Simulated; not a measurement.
# As2PtS2 (heterobilayer): the gap up the ladder of methods, part 2 of 2

Wanted: a ladder of band gaps for As2PtS2 (heterobilayer), from density functionals to G0W0.

Density functionals, hybrids and G0W0, plane waves, PAW. Known limits of the many-body steps: finite bands, screening cutoff and k mesh; no spin-orbit coupling in G0W0; no spin polarisation.

So far. Step 4 (HSE06 on the 6×6×1 mesh): Over mesh and listed points the gap is 0.716 eV, from k = (0.033, 0.033, 0.000) to k = (0.300, 0.000, 0.000). The least direct gap found is 1.414 eV, at k = (0.100, 0.100, 0.000). On the 6×6×1 mesh alone the same run gives 0.881 eV, so that mesh misses an edge of HSE06: 0.881 − 0.716 = +0.165 eV. HSE06 against PBE: 0.716 − 0.345 = +0.371 eV, with the same mesh, files and cutoff, and both edges at the same k points. The program's warnings for this run: metallic iterate.

In doubt: masses and optical values from hybrid runs of this build are listed as unsure, which bears on the screening that GW takes from such a start.

### Step 6. G0W0@HSE06, 6×6×1 mesh, 270 empty bands, screening to 45 eV, PAW set soft_1 files

This step: G0W0 on HSE06, plane waves, PAW; PAW set soft_1.

The input, input.yaml:

```yaml
crystal:
  lattice:
    - [3.6008887354, 0.0, 0.0]
    - [-1.8004443677, 3.1184611211, 0.0]
    - [0.0, 0.0, 35.1]
  atoms:
    - { symbol: Pt, position: [0.0, 0.0, 0.4502861351] }
    - { symbol: S, position: [0.3333333333, 0.6666666667, 0.4844125448] }
    - { symbol: S, position: [0.6666666667, 0.3333333333, 0.4152999303] }
    - { symbol: As, position: [0.0, 0.0, 0.5847000697] }
    - { symbol: As, position: [0.6666666667, 0.3333333333, 0.545929321] }
  periodic: [true, true, false]
kpoints:
  mp_grid: { grid: [6, 6, 1] }
hamiltonian:
  xc: hse06
  pseudopotentials: { kind: paw, paw: { folder: soft_1 } }
scf:
  occupations: { method: fixed }
gw:
  n_empty_bands: 270
  ecut_chi: 45
  qp_bands: [v2, c2]
  qp_kpoints: band_edges
  screening: { model: contour_deformation }
```

Launch:

```
dft run input.yaml --threads 4 --pin off --max-ram 17510MiB --backend cpu --events-out ev --progress --plain --runs-dir out
```

Numbers of over 12 decimals in the logs are rounded to 6 here.

The log of the run:

```text
[...]
Crystal: 5 atoms, lattice volume = 394.146 Å³
Basis set: ecut = 420 eV, 7593 PW (Γ)
Bands: 36, of which v1, the nominal top of the filled ones, is band 30 counted from 1 (29 counted from 0)
Symmetry: 6 space group operations
[...]
k-points: 7 of 36 (time reversal used)
[...]
1    31     -3.7465   -15.3150    -2.5259   -18.4937  0.7553    -3.0799    -3.0938  root
     1    32     -3.4007   -16.1188    -2.7242   -19.5710  0.7405    -2.6512    -2.6726  root
[...]
6    29     -7.9391   -16.4357     2.0644   -14.5869  0.7276    -7.7246    -7.7235  root
     6    30     -7.7030   -21.7416     2.8391   -19.3921  0.7258    -7.2224    -7.2134  root
     6    31     -4.1944   -15.8121    -2.8462   -19.3308  0.7525    -3.5079    -3.5220  root
     6    32     -3.6015   -15.7740    -3.0312   -19.4749  0.7429    -2.9145    -2.9318  root
[key lines of the parts left out:]
Free energy (F): -24047.460352 eV
Fermi energy:    -5.111427 eV
```

The job ended after 8.1 min (4 threads of Arm Neoverse V1, shared host; peak memory 11 GiB).

This step gave:

```yaml
bands_summed: 300
plane_waves_in_the_screening_matrix: 225
g0w0_gap_over_the_corrected_points: 1.374 eV
k_of_the_valence_top: 0, 0, 0
k_of_the_conduction_bottom: 0, 0.3333, 0
starting_gap_on_the_mesh: 0.8806 eV
z_at_the_valence_top: 0.7666
z_at_the_conduction_bottom: 0.7586
least_direct_g0w0_gap_over_the_corrected_points: 2.196 eV
```

Over 6 of 7 irreducible mesh points the G0W0 gap is 1.374 eV, from k = Γ to k = (0.000, 0.333, 0.000). The HSE06 gap of this run on the mesh is 0.881 eV. The two states that bound the G0W0 gap lie that far apart at the start, so the correction of the gap is 1.374 − 0.881 = +0.493 eV. G0W0@HSE06 against G0W0@PBE with 611 bands: 1.374 − 1.167 = +0.207 eV. The runs also differ in empty bands (581 and 270) and screening cutoff (eV) (75.0 and 45), so how much of this comes from the start alone is not known. The program's warnings for this run: metallic iterate.

### Step 7. All levels together

Each gap is the least one over the points named; times are wall times on shared hosts, not benchmarks. A G0W0 time includes the run's own self-consistent start. Runs with listed points see these and the mesh alone, so an edge that moves elsewhere is missed. Rows marked * are further runs, not shown as steps, whose inputs differ from the G0W0 step on the same start in the columns given; solver thresholds can differ too.

| level | mesh | files, cutoff | bands summed, screening | points | gap (eV) | valence top | conduction bottom | least direct gap (eV) | time |
| --- | --- | --- | --- | --- | --- | --- | --- | --- | --- |
| PBE | 6×6×1 | soft_1 PAW, 420 eV | - | mesh and path | 0.345 | (0.033, 0.033, 0.000) | (0.300, 0.000, 0.000) | 0.984 | 8.9 s |
| PBE+SOC | 6×6×1 | soft_1 PAW, 420 eV | - | mesh and listed points | 0.312 | (0.033, 0.033, 0.000) | (0.300, 0.000, 0.000) | 0.838 | 34 s |
| HSE06 | 6×6×1 | soft_1 PAW, 420 eV | - | mesh and listed points | 0.716 | (0.033, 0.033, 0.000) | (0.300, 0.000, 0.000) | 1.414 | 2.8 min |
| G0W0@PBE* | 6×6×1 | soft_1 PAW, 420 eV | 264, 41 eV | 6 of 7 irreducible mesh points | 1.127 | Γ | (0.000, 0.333, 0.000) | 1.886 | 1.9 min |
| G0W0@PBE | 6×6×1 | soft_1 PAW, 420 eV | 611, 75 eV | 6 of 7 irreducible mesh points | 1.167 | Γ | (0.000, 0.333, 0.000) | 1.905 | 12 min |
| G0W0@HSE06 | 6×6×1 | soft_1 PAW, 420 eV | 300, 45 eV | 6 of 7 irreducible mesh points | 1.374 | Γ | (0.000, 0.333, 0.000) | 2.196 | 8.1 min |

### Step 8. Results

```json
{
  "PBE, over mesh and path": "0.345 eV",
  "PBE+SOC, over mesh and listed points": "0.312 eV",
  "HSE06, over mesh and listed points": "0.716 eV",
  "G0W0@PBE (611 bands, 6×6×1), over 6 of 7 irreducible mesh points": "1.167 eV",
  "G0W0@HSE06, over 6 of 7 irreducible mesh points": "1.374 eV",
  "known limits": "finite bands, screening cutoff and k mesh; no spin-orbit coupling in G0W0; no spin polarisation"
}
```

What this shows: The rows run from 0.312 eV (PBE+SOC) to 1.374 eV (G0W0@HSE06). They differ in bands and screening cutoff of G0W0 and the points over which the gap was sought as well as in level, so only pairs that share these are like for like. PBE+SOC against PBE: 0.312 − 0.345 = −0.033 eV, with the same mesh, set of files (read in its fully relativistic form for the spin-orbit run) and cutoff, and both edges at the same k points. The spin-orbit run sees mesh and listed points alone, so its gap is an upper bound: the coupling can move an edge off these points, the more so as this crystal has no centre of inversion, and the change over the zone, its sign included where it is small, is not known. HSE06 against PBE: 0.716 − 0.345 = +0.371 eV, with the same mesh, files and cutoff, and both edges at the same k points. G0W0@PBE (611 bands, 6×6×1) moves the gap of its own start on the mesh by 1.167 − 0.551 = +0.616 eV, between the same two levels. Over mesh and path, PBE puts the valence top at k = (0.033, 0.033, 0.000) and conduction bottom at k = (0.300, 0.000, 0.000), where no G0W0 correction was computed. The G0W0 gap over the whole zone is therefore not known from this run; at its settings it can only be equal to or under the 1.167 eV found, and no correction is carried over from another point. For the start itself the gap is 0.345 eV over mesh and path and 0.551 eV on the mesh of the G0W0 run. G0W0@HSE06 moves the gap of its own start on the mesh by 1.374 − 0.881 = +0.493 eV, between the same two levels. Over mesh and listed points, HSE06 puts the valence top at k = (0.033, 0.033, 0.000) and conduction bottom at k = (0.300, 0.000, 0.000), where no G0W0 correction was computed. The G0W0 gap over the whole zone is therefore not known from this run; at its settings it can only be equal to or under the 1.374 eV found, and no correction is carried over from another point. For the start itself the gap is 0.716 eV over mesh and listed points and 0.881 eV on the mesh of the G0W0 run. What spin-orbit coupling does to the G0W0 levels was not computed, so no sum with the G0W0 gap is formed. For G0W0@PBE: from 264 bands and 41 eV to 611 bands and 75 eV the gap moves by 1.167 − 1.127 = +0.040 eV; bands and screening cutoff rise together, so their parts are not told apart. Two runs can't test a law of convergence, so the limit is not known. The other G0W0 rows are shown at one basis each (300 bands), so their distance from the limit is not known here. For G0W0@PBE (611 bands, 6×6×1): the program's warnings for this run: metallic iterate. For G0W0@HSE06: the program's warnings for this run: metallic iterate. For the further run with 264 bands on the 6×6×1 mesh, the program warns: metallic iterate. The G0W0 runs are scalar-relativistic. The runs have no spin polarisation, and the cell holds Pt; whether a magnetic state lies lower is not shown here. Where d states form a band edge, one-shot GW is known to depend on its start; the orbital character of the edges was not analysed here. No pair of G0W0 runs that differ in the mesh alone is shown (6×6×1 is a supercell whose nearest images lie 22 Å apart), so the error from the mesh is not known here. G0W0 is shown with one set of atomic data (soft_1 PAW), so the error from the files is not known here.

[Paths, hosts, dates, memory and timing lines, banners, echoed tables and standing remarks are left out of the program output.]

[Logs are printed without paths, hosts, clocks, repeated set-up lines and the standing remarks that a program may print on its own settings, such as how far it seeks lower states.]

[Runs of the session that timed out or met a known fault of the program may be left out.]

[Cells called generated may have been cut or substituted from an entry of the Crystallography Open Database or the Materials Project.]

[Hosts, paths, dates, database ids (printed as entryN), source tags and the programs' standing remarks are cut or masked in the printed files.]
